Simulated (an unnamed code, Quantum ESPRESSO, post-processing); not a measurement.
# Conductance against width: vacuum gaps between two Mo(110) faces, part 2 of 2

Aim: how the conductance falls as the barrier grows, for vacuum gaps between two Mo(110) faces.

Quantum ESPRESSO 7.5; plane-wave DFT, PBE, PseudoDojo norm-conserving pseudopotentials; cross-check by the unnamed code with PAW datasets.

So far. Step 9 (Transmission with pwcond.x, 6.5 Å): T goes from 0.125 to 0.114, a factor of 1.1. Step 10 (The same in the unnamed code, 6.5 Å): the unnamed code finds T = 0.113 against pwcond's 0.114.

## Step 11: Ground state, 7.5 Å

Level of this step: plane-wave DFT, PBE, PseudoDojo norm-conserving pseudopotentials (Quantum ESPRESSO 7.5).

The input, j3.scf.in:

```
&control
  prefix = 'j3.scf'
  outdir = './out'
  pseudo_dir = './pseudo'
  calculation = 'scf'
  tprnfor = .true.
/
&system
  ibrav = 0
  nat = 16
  ntyp = 1
  ecutwfc = 72
  ecutrho = 288
  occupations = 'smearing'
  smearing = 'mv'
  degauss = 0.01
/
&electrons
  conv_thr = 1e-07
  mixing_beta = 0.25
  electron_maxstep = 120
  mixing_mode = 'local-TF'
/
ATOMIC_SPECIES
  Mo  95.9500  Mo.dojo-sr-pbe-0.4.1-standard.upf
CELL_PARAMETERS angstrom
  3.16000000000000 0.00000000000000 0.00000000000000
  1.58000000000000 2.23445742854949 0.00000000000000
  0.00000000000000 0.00000000000000 41.01686142824235
ATOMIC_POSITIONS crystal
  Mo  0.000000000000 0.000000000000 0.000000000000
  Mo  0.500000000000 0.000000000000 0.054476557951
  Mo  0.000000000000 0.000000000000 0.108953115901
  Mo  0.500000000000 0.000000000000 0.163429673852
  Mo  0.000000000000 0.000000000000 0.217906231803
  Mo  0.500000000000 0.000000000000 0.272382789753
  Mo  0.000000000000 0.000000000000 0.326859347704
  Mo  0.500000000000 0.000000000000 0.381335905655
  Mo  0.000000000000 0.000000000000 0.564187536395
  Mo  0.500000000000 0.000000000000 0.618664094345
  Mo  0.000000000000 0.000000000000 0.673140652296
  Mo  0.500000000000 0.000000000000 0.727617210247
  Mo  0.000000000000 0.000000000000 0.782093768197
  Mo  0.500000000000 0.000000000000 0.836570326148
  Mo  0.000000000000 0.000000000000 0.891046884099
  Mo  0.500000000000 0.000000000000 0.945523442049
K_POINTS automatic
  9 11 1 0 0 0
```

The run is started by

```bash
OMP_NUM_THREADS=1 mpirun -n 8 pw.x -nk 4 -in j3.scf.in > j3.scf.out
```

Read from the output:

```
free energy  : -30595.2553 eV
Fermi energy : 17.86 eV
```

## Step 12: Transmission with pwcond.x, 7.5 Å

The input, j3.cond.in:

```
&inputcond
  outdir = './out'
  prefixt = 'j3.scf'
  tran_file = 'j3.cond.dat'
  bdl = 1.4142135633
  bds = 12.9800194399
  ikind = 1
  ewind = 4.0
  epsproj = 1e-05
  nz1 = 7
  energy0 = 0.4
  denergy = -0.4
/
21
  0.00000000 0.00000000 0.01562500
  0.00000000 0.12500000 0.03125000
  0.00000000 0.25000000 0.03125000
  0.00000000 0.37500000 0.03125000
  0.00000000 0.50000000 0.01562500
  0.12500000 0.00000000 0.06250000
  0.12500000 0.25000000 0.06250000
  0.12500000 0.37500000 0.06250000
  0.12500000 0.50000000 0.06250000
  0.25000000 0.00000000 0.06250000
  0.25000000 0.12500000 0.03125000
  0.25000000 0.37500000 0.06250000
  0.25000000 0.50000000 0.06250000
  0.25000000 0.62500000 0.03125000
  0.37500000 0.00000000 0.06250000
  0.37500000 0.12500000 0.06250000
  0.37500000 0.50000000 0.06250000
  0.37500000 0.62500000 0.06250000
  0.50000000 0.00000000 0.03125000
  0.50000000 0.12500000 0.06250000
  0.50000000 0.25000000 0.03125000
3
```

The run is started by

```bash
OMP_NUM_THREADS=1 mpirun -n 8 pwcond.x -in j3.cond.in > j3.cond.out
```

This step gave:

* transmission at the Fermi level, one spin: 0.03802
* conductance: 0.03802 G₀

Per spin; mean over the k mesh across the current. The transmission, zone mean by energy, zero at the Fermi level:

| energy (eV) | transmission, zone mean |
| --- | --- |
| -0.400 | 0.00277 |
| 0.000 | 0.0380 |
| 0.400 | 0.00282 |

The run is unpolarised; a magnetic state was not tried, may lie lower and would change T.

T goes from 0.114 to 0.0380, a factor of 3.0.

## Step 13: Cross-check with the unnamed code, 7.5 Å

Level of this step: plane-wave DFT, PBE, unnamed-code PAW (unnamed code).

The input, input.yaml:

```yaml
crystal:
  lattice:
    - [3.16, 0.0, 0.0]
    - [1.58, 2.2344574285, 0.0]
    - [0.0, 0.0, 41.0168614282]
  atoms:
    - { symbol: Mo, position: [0.0, 0.0, 0.0] }
    - { symbol: Mo, position: [0.5, 0.0, 0.054476558] }
    - { symbol: Mo, position: [0.0, 0.0, 0.1089531159] }
    - { symbol: Mo, position: [0.5, 0.0, 0.1634296739] }
    - { symbol: Mo, position: [0.0, 0.0, 0.2179062318] }
    - { symbol: Mo, position: [0.5, 0.0, 0.2723827898] }
    - { symbol: Mo, position: [0.0, 0.0, 0.3268593477] }
    - { symbol: Mo, position: [0.5, 0.0, 0.3813359057] }
    - { symbol: Mo, position: [0.0, 0.0, 0.5641875364] }
    - { symbol: Mo, position: [0.5, 0.0, 0.6186640943] }
    - { symbol: Mo, position: [0.0, 0.0, 0.6731406523] }
    - { symbol: Mo, position: [0.5, 0.0, 0.7276172102] }
    - { symbol: Mo, position: [0.0, 0.0, 0.7820937682] }
    - { symbol: Mo, position: [0.5, 0.0, 0.8365703261] }
    - { symbol: Mo, position: [0.0, 0.0, 0.8910468841] }
    - { symbol: Mo, position: [0.5, 0.0, 0.945523442] }
kpoints:
  mp_grid: { grid: [9, 11, 1] }
hamiltonian:
  xc: pbe
scf:
  occupations: { method: fermi_dirac, width: 0.1 }
  convergence: { dr2_threshold: 1.0e-08 }
output:
  transmission: { leads: [[0, 2]], e_range: [-0.4, 0.4], de: 0.4, kmesh: [8, 8] }
  write_potential: true
  write_density: true
  volumetric_format: npy
  elf: true
```

The run is started by

```bash
dft run input.yaml --threads 8 --pin off --max-ram 16384MiB --backend cpu --events-out ev --progress --plain --runs-dir out
```

The job ended after 39 s (8 threads; peak memory 3.6 GiB; 4.8 min of CPU time).

This step gave:

- free energy: -79293.9350 eV
- energy at zero smearing: -79293.7330 eV
- smearing term TS: 0.4039 eV
- Fermi energy: 17.63 eV
- transmission at the Fermi level, one spin: 0.04024
- step of the lead's Hamiltonian over a period: 2.6 meV

Per spin; mean over the k mesh across the current. Transmission, zone mean against energy, zero at the Fermi level:

```csv
energy (eV),"transmission, zone mean"
-0.400,0.00289
0.000,0.0402
0.400,0.00283
```

The unnamed code finds T = 0.0402 against pwcond's 0.0380.

## Step 14: The series side by side

All levels:

```csv
level,T by pwcond,T by the unnamed code,lead channels
4.5 Å,0.1409,0.1408,1
5.5 Å,0.125,0.1263,1
6.5 Å,0.1138,0.113,1
7.5 Å,0.03802,0.04024,1
```

## Step 15: Worked from the printed numbers

For the narrowest barrier, the Landauer sum over the mesh, Σ w T = 0.0312 × 0.999 + 0.0312 × 0.896 + 0.0625 × 0.359 + … = 0.1409.

G = 0.141 × 77.48 µS = 10.9 µS a cell. Times the area of 7.061 Å², the resistance-area product is A/G = 6.47 fΩ m², the leads' contact resistance included.

κ = ln(T₁/T₂)/(2Δd) = ln(0.1138/0.03802)/(2 × 1 Å) = 0.55 1/Å.

## Step 16: Results

- conductance a cell at 4.5 Å: 0.141 G₀
- conductance a cell at 5.5 Å: 0.125 G₀
- conductance a cell at 6.5 Å: 0.114 G₀
- conductance a cell at 7.5 Å: 0.0380 G₀
- fall of ln T per Å over the last interval: 1.10

In words: The conductance goes from 0.141 G₀ at 4.5 Å to 0.0380 G₀ at 7.5 Å (PBE, PseudoDojo norm-conserving). Interval by interval ln T falls by 0.12, 0.09 and 1.10 per Å: the decay still steepens, so it isn't yet a plain exponential. Even at the widest gap some points across still pass up to 0.45, so the fall of the mean gives no barrier height. The unnamed code follows the series within a factor of 1.06. Points with over 2.5 times the mean carry up to 96 % of T, so the means lean on few points, and the mesh was not tested. The geometries are as built, not relaxed, and the leads are short. Semilocal functionals lack the image potential in a vacuum gap.

[Logs are printed without paths, hosts, clocks, repeated set-up lines and the standing remarks that a program may print on its own settings, such as how far it seeks lower states.]

[Hosts, paths, dates, database ids (printed as entryN), source tags and the programs' standing remarks are cut or masked in the printed files.]

[Maps of the electrostatic potential energy from the unnamed code leave out the sawtooth potential of an applied field or a dipole correction, so their vacuum need not be flat; planar profiles and work functions include it.]
